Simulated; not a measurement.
# Simulated STM of Ni(110)-(1x3)-Cu surface alloy, part 3 of 5

Wanted: filled- and empty-state images of Ni(110)-(1x3)-Cu surface alloy.

Plane-wave DFT, PBE, built-in PAW (the session's first sound run).

So far, work function, upper face (eV): step 2 (relaxation) 4.58.

## (3) Band densities for the images (continued)

Level of this step: plane-wave DFT, PBE, built-in PAW; Tersoff-Hamann images.

Band density in the ca plane at fractional y = 0.000, with atoms of Ni and Cu within 0.2 Å of it.

Values in units of 1e-1 Å⁻³, 13 rows by 16 columns, each cell a mean:
```
0.0 0.0 1.0 3.9 0.1 1.9 0.4 1.5 3.8 0.1 0.0 0.0 0.0 0.0 0.0 0.0
0.0 0.0 0.1 0.1 0.0 0.0 0.0 0.0 0.1 0.0 0.0 0.0 0.0 0.0 0.0 0.0
0.0 0.0 0.1 0.1 0.0 0.0 0.0 0.0 0.0 0.0 0.0 0.0 0.0 0.0 0.0 0.0
0.0 0.0 0.8 3.0 0.1 1.3 0.3 0.1 0.5 0.0 0.0 0.0 0.0 0.0 0.0 0.0
0.0 0.0 1.4 7.8 0.1 3.7 0.7 0.2 1.4 0.1 0.0 0.0 0.0 0.0 0.0 0.0
0.0 0.0 0.2 0.2 0.0 0.1 0.1 0.0 0.1 0.0 0.0 0.0 0.0 0.0 0.0 0.0
0.0 0.0 0.0 0.0 0.0 0.0 0.0 0.0 0.0 0.0 0.0 0.0 0.0 0.0 0.0 0.0
0.0 0.0 0.4 0.7 0.0 0.4 0.1 0.3 0.8 0.1 0.0 0.0 0.0 0.0 0.0 0.0
0.0 0.0 1.7 9.6 0.1 4.6 0.7 3.1 8.6 0.1 0.0 0.0 0.0 0.0 0.0 0.0
0.0 0.0 0.5 1.1 0.0 0.6 0.2 0.5 1.1 0.1 0.0 0.0 0.0 0.0 0.0 0.0
0.0 0.0 0.0 0.0 0.0 0.0 0.0 0.0 0.0 0.0 0.0 0.0 0.0 0.0 0.0 0.0
0.0 0.0 0.1 0.1 0.0 0.1 0.1 0.1 0.2 0.0 0.0 0.0 0.0 0.0 0.0 0.0
0.0 0.0 1.4 7.2 0.1 3.5 0.5 2.3 6.5 0.1 0.0 0.0 0.0 0.0 0.0 0.0
```
Columns run along c (16.0 Å, from fractional 0.24 to 0.96 of the cell), rows up along a (10.6 Å). Atoms in or near the plane, at fractional coordinates: Ni at (0.38, 0.00), Ni at (0.38, 0.33), Ni at (0.38, 0.67), Ni at (0.49, 0.00), Ni at (0.49, 0.33), Ni at (0.49, 0.67), Ni at (0.60, 0.00), Ni at (0.60, 0.33), Cu at (0.60, 0.67).

Band density in the ca plane at fractional y = 0.000, with atoms of Ni and Cu within 0.2 Å of it.

Ten steps, logarithmic in the rise over the least value, from '0' (0.00 × 1e0 Å⁻³) to '9' (7.54 × 1e0 Å⁻³), each cell a mean:
```
00000025885101577300378731000000000000000000
00000012332000132100123310000000000000000000
00000000000000000000000000000000000000000000
00000000000000000000000000000000000000000000
00000000000000000000000000000000000000000000
00000001110000011000000000000000000000000000
00000014553001354200024321000000000000000000
00000025995102698410147631000000000000000000
00000025885101587310146531000000000000000000
00000012332000132100001110000000000000000000
00000000000000000000000000000000000000000000
00000000000000000000000000000000000000000000
00000000000000000000000000000000000000000000
00000001110000011000011110000000000000000000
00000013553101354200246521000000000000000000
00000126996101598411389841000000000000000000
00000025885101577300378731000000000000000000
00000012332000233100123310000000000000000000
00000000000000000000000000000000000000000000
00000000000000000000000000000000000000000000
00000000000000000000000000000000000000000000
00000001110000011000011110000000000000000000
00000013553101354200245421000000000000000000
00000126996101598410389841000000000000000000
```
Columns run along c (16.0 Å, from fractional 0.24 to 0.96 of the cell), rows up along a (10.6 Å). Atoms in or near the plane, at fractional coordinates: Ni at (0.38, 0.00), Ni at (0.38, 0.33), Ni at (0.38, 0.67), Ni at (0.49, 0.00), Ni at (0.49, 0.33), Ni at (0.49, 0.67), Ni at (0.60, 0.00), Ni at (0.60, 0.33), Cu at (0.60, 0.67).

By hand: a state at energy E under a flat barrier decays with κ = 0.512 √(barrier in eV) Å⁻¹. For the window at +0.3 V the mean barrier is 4.57 − (+0.15) = 4.42 eV, so κ = 1.08 Å⁻¹ for states at the zone centre; the fit gives 1.11 Å⁻¹. It is larger, as for states with momentum along the surface, which decay faster.

Over the biases and setpoints the corrugation runs from 0.13 to 0.39 Å.

## (4) Another functional: hamiltonian.xc = "lda"

This step: plane-wave DFT, LDA, built-in PAW; Tersoff-Hamann images, but for the change named below.

The geometry is kept and the functional is LDA; other changes against the main runs: but for the change named below files.

Contents of input.yaml:

```yaml
crystal:
  lattice:
    - [10.56, 0.0, 0.0]
    - [0.0, 2.4890158698, 0.0]
    - [0.0, 0.0, 22.4060317396]
  atoms:
    - { symbol: Ni, position: [1.7e-09, 0.0, 0.3793621333], spin: 0.7 }
    - { symbol: Ni, position: [0.3333333317, 0.0, 0.3793621333], spin: 0.7 }
    - { symbol: Ni, position: [0.6666666667, 0.0, 0.3793621333], spin: 0.7 }
    - { symbol: Ni, position: [0.1666666667, 0.5, 0.4349055669], spin: 0.7 }
    - { symbol: Ni, position: [0.5000000017, 0.5, 0.4349055669], spin: 0.7 }
    - { symbol: Ni, position: [0.8333333317, 0.5, 0.4349055669], spin: 0.7 }
    - { symbol: Ni, position: [2.20806e-05, 0.0, 0.4890402771], spin: 0.7 }
    - { symbol: Ni, position: [0.3333112527, 0.0, 0.4890402771], spin: 0.7 }
    - { symbol: Ni, position: [0.6666666667, 0.0, 0.488752473], spin: 0.7 }
    - { symbol: Ni, position: [0.1666666667, 0.5, 0.5477400797], spin: 0.7 }
    - { symbol: Ni, position: [0.5001081099, 0.5, 0.5469204606], spin: 0.7 }
    - { symbol: Ni, position: [0.8332252234, 0.5, 0.5469204606], spin: 0.7 }
    - { symbol: Ni, position: [-0.0006472102, 0.0, 0.5963961686], spin: 0.7 }
    - { symbol: Ni, position: [0.3339805436, 0.0, 0.5963961686], spin: 0.7 }
    - { symbol: Cu, position: [0.6666666667, 0.0, 0.600971314] }
magnetization:
  spin_polarized: true
kpoints:
  mp_grid: { grid: [6, 24, 1] }
hamiltonian:
  xc: lda
scf:
  occupations: { method: fermi_dirac, width: 0.05 }
  convergence: { dr2_threshold: 1.0e-09 }
  n_extra_bands: 30
efield:
  axis: 3
  dipole_correction: true
  ramp_position: 0.97
  ramp_width: 0.06
output:
  band_densities: [{ e_range: [-1.0, 0] }, { e_range: [0, 1.0] }]
  write_potential: true
  write_density: true
  volumetric_format: npy
```

Started as:

```console
> dft run input.yaml --threads 8 --pin off --max-ram 12288MiB --backend cpu --events-out ev --progress --plain --runs-dir out
```

Numbers of over 12 decimals in the logs are rounded to 6 here.

Output:

```text
[...]
Crystal: 15 atoms, lattice volume = 588.920 Å³
Basis set: ecut = 420 eV, 11497 PW (Γ)
Bands: 166, of which v1, the nominal top of the filled ones, is band 136 counted from 1 (135 counted from 0)
Symmetry: 4 space group operations
k-points: 52 of 144
[...]
Starting moments: Σ|m| = 9.8 μB on 14 of 15 sites
[...]
SCF iter   1: F=—  HF=-87357.948869 eV  |F-HF|=—  |Δ(HF+E_count)|=         —  Δρ=1.24e-1 (↑1.20e-1 ↓1.24e-1)  dr2=5.20e2  dr2_m=1.02e0  M=7.479 μB ∫|m|=7.870 μB  β_m=1.00  ethr=3.10e-3  p=0.000 e·Å  D=1.14e-7 V/Å  ΔV_dip=-0.00 eV  dr2_dipole=3.03e1  V_vac-E_F(+/−)=6.43/6.43 eV  ⟨swp⟩=11.4  Hψ=93100  notcnv=0  defer=574
[...]
SCF iter  26: F=-87372.889012 eV  HF=-87372.889012 eV  |F-HF|=4.37e-11  |Δ(HF+E_count)|=   1.33e-8  Δρ=5.36e-8 (↑1.92e-8 ↓5.36e-8)  dr2=3.93e-11  dr2_m=3.20e-12  M=9.478 μB ∫|m|=10.422 μB  ethr=1.00e-12  p=-0.010 e·Å  D=-3.02e-3 V/Å  ΔV_dip=0.07 eV  dr2_dipole=4.59e-12  V_vac-E_F(+/−)=4.96/4.89 eV  ⟨swp⟩=3.0  Hψ=44652  notcnv=0
SCF 1 converged in 26 iterations: F = -87372.889012 eV  dr2 = 3.93e-11
[...]
SCF converged after 26 iterations
Magnetization: 9.4783 μB (140.2391 up, 130.7609 down)
Absolute magnetization: 10.4305 μB (∫|ρ↑−ρ↓|, with the PAW one-centre terms)
[...]
Per-site moments (μB) at R_I (Å): [(0.774023, 1.013699), (0.774023, 1.013699), (0.793440, 1.011039), (0.676178, 1.020203), (0.666710, 1.018969), (0.666710, 1.018969), (0.709771, 0.992240), (0.709771, 0.992240), (0.663729, 1.011039), (0.666271, 0.998473), (0.562574, 0.998155), (0.562574, 0.998155), (0.771937, 0.992240), (0.771937, 0.992240), (0.022416, 1.019556)]
Free energy (F): -87372.889012 eV
[...]
Internal energy: -87372.652430 eV  (E = F + TS)
E sigma→0 (E₀):  -87372.770721 eV
Entropy (-TS):   -0.236582 eV (-15.772 meV/atom)
Fermi energy:    1.397894 eV
Dipole field:    D = -0.003023 V/Å  (p = -0.009839 e·Å, saw-weighted, corrected)
Work function:   Φ+ = 4.9555 eV   Φ− = 4.8877 eV
[...]
--- Band table (eV; the first three rows and the last of 104) ---
  k-point 0 ↑: bands = [... 132 lower, 0.7247, 0.7281, 0.7520, 0.7927, 0.8281, 0.8493, 0.8530, 0.8995, ... 26 higher]
  k-point 1 ↑: bands = [... 132 lower, 0.6840, 0.7224, 0.7706, 0.7884, 0.8118, 0.8303, 0.8625, 0.8718, ... 26 higher]
  k-point 2 ↑: bands = [... 132 lower, 0.7180, 0.7460, 0.7549, 0.7772, 0.7894, 0.8161, 0.8327, 0.8417, ... 26 higher]
  k-point 51 ↓: bands = [... 132 lower, 1.6593, 1.7222, 1.7335, 2.5092, 2.8407, 3.0056, 3.0075, 3.0471, ... 26 higher]
--- Band densities, each state counted as filled ---
  window                                       electrons  max residual (eV)  cut levels
  e_range: [-1, 0]                 18.083333 + 22.055556             3.3e-6           0
  e_range: [0, 1]                   2.333333 + 10.861111             4.7e-4           0
```

Wall time 11 min (8 threads of Arm Neoverse V2, shared host); peak memory 11 GiB; 82 min of CPU time.

Numbers from this step:

* energy at zero smearing: -87372.7707 eV
* total moment: 9.478 μB
* work function, upper face: 4.955 eV
* work function, lower face: 4.888 eV
* dipole along the normal: -0.009839 e·Å
* decay constant at -1 V: 1.243 Å⁻¹
* decay constant at +1 V: 1.186 Å⁻¹
* step between the vacuum levels: 0.06774 eV

Tip height over the top atom over a1 and a2. Constant current at the density 7.019e-04 e/Å^3, sample bias -1 V.

Ten even steps from '_' (2.30 Å) to '@' (2.64 Å):
```
@@%%**::..::**%%@@%%**--..--**@@@@@@**--..--**%%
@@%%++::..::++%%@@%%**--..--**%%@@%%**--..--**%%
%%%%++::..::++%%%%%%++::..--**%%@@%%**--..::++%%
%%##++::__::++##%%##++::..::**%%@@%%**::..::++##
%%##++::__::++##%%##++::__::++%%@@%%++::__::++##
%%##++::__::++##%%##++::__::++##%%##++::__::++##
%%##++..__..++##%%##++::__::++##%%##++::__::++##
%%##++..__..++##%%##++::__::++##%%##++::__::++##
%%##==..__..==##%%##++::__::++##%%##++::__::++##
%%##++..__..++##%%##++::__::++##%%##++::__::++##
%%##++..__..++##%%##++::__::++##%%##++::__::++##
%%##++::__::++##%%##++::__::++##%%##++::__::++##
%%##++::__::++##%%##++::__::++%%@@%%++::__::++##
%%##++::__::++##%%##++::..::**%%@@%%**::..::++##
%%%%++::..::++%%%%%%++::..--**%%@@%%**--..::++%%
@@%%++::..::++%%@@%%**--..--**%%@@%%**--..--**%%
@@%%**::..::**%%@@%%**--..--**@@@@@@**--..--**%%
@@%%**--..--**%%@@%%**--..--**@@@@@@**--..--**%%
```
Columns: a1 from 0 to 0.958; rows upwards: a2 from 0 to 0.944.

Tip height over the top atom over a1 and a2. Constant current at the density 7.082e-04 e/Å^3, sample bias -1 V, tip polarisation 0.4 along the up spin.

Ten even steps from '0' (2.30 Å) to '9' (2.64 Å):
```
986313689863136999631368
986313689863136898631368
986212689862126898621268
985202589852126898621258
885202588852025898520258
875202578752025787520257
875101578752025787520257
875101578751015787510157
875101578751015787510157
875101578751015787510157
875101578752025787520257
875202578752025787520257
885202588852025898520258
985202589852126898621258
986212689862126898621268
986313689863136898631368
986313689863136999631368
986313689863136999631368
```
Columns: a1 from 0 to 0.958; rows upwards: a2 from 0 to 0.944.

Tip height over the top atom over a1 and a2. Constant current at the density 6.617e-04 e/Å^3, sample bias +1 V.

Ten even steps from '0' (2.33 Å) to '9' (2.64 Å):
```
996313699963125787521369
986313689863125787521368
986313689862124777421268
985212589852014676410258
985212589852014676410258
875202578752014676410257
875202578751014676410157
875202578741013676310147
874202478741013676310147
875202578741013676310147
875202578751014676410157
875202578752014676410257
985212589852014676410258
985212589852014676410258
986313689862124777421268
986313689863125787521368
996313699963125787521369
996313699963125787521369
```
Columns: a1 from 0 to 0.958; rows upwards: a2 from 0 to 0.944.

Tip height over the top atom over a1 and a2. Constant current at the density 5.788e-04 e/Å^3, sample bias +1 V, tip polarisation 0.4 along the up spin.

Ten even steps from '_' (2.34 Å) to '@' (2.62 Å):
```
@@@@**--..--**@@@@%%**--..::++%%@@%%++::..--**%%
@@%%**--..--**%%@@%%**::..::++%%@@%%++::..::**%%
@@%%**::..::**%%@@%%**::..::++%%@@%%++::..::**%%
@@%%++::..::++%%@@%%++::__::++##%%##++::__::++%%
%%%%++::__::++%%%%%%++::__::++##%%##++::__::++%%
%%##++::__::++##%%##++..__..++##%%##++..__..++##
%%##++..__..++##%%##==..__..==##%%##==..__..==##
%%##==..__..==##%%##==..__..==##%%##==..__..==##
%%##==..__..==##%%##==..__..==##%%##==..__..==##
%%##==..__..==##%%##==..__..==##%%##==..__..==##
%%##++..__..++##%%##==..__..==##%%##==..__..==##
%%##++::__::++##%%##++..__..++##%%##++..__..++##
%%%%++::__::++%%%%%%++::__::++##%%##++::__::++%%
@@%%++::..::++%%@@%%++::__::++##%%##++::__::++%%
@@%%**::..::**%%@@%%**::..::++%%@@%%++::..::**%%
@@%%**--..--**%%@@%%**::..::++%%@@%%++::..::**%%
@@@@**--..--**@@@@%%**--..::++%%@@%%++::..--**%%
@@@@**--..--**@@@@@@**--..::**%%@@%%**::..--**@@
```
Columns: a1 from 0 to 0.958; rows upwards: a2 from 0 to 0.944.

The work function comes to 4.96 eV, +0.38 eV from the first level.

[end of part 3 of 5]

[Logs are printed without paths, hosts, clocks, repeated set-up lines and the standing remarks that a program may print on its own settings, such as how far it seeks lower states.]

[Hosts, paths, dates, database ids (printed as entryN), source tags and the programs' standing remarks are cut or masked in the printed files.]
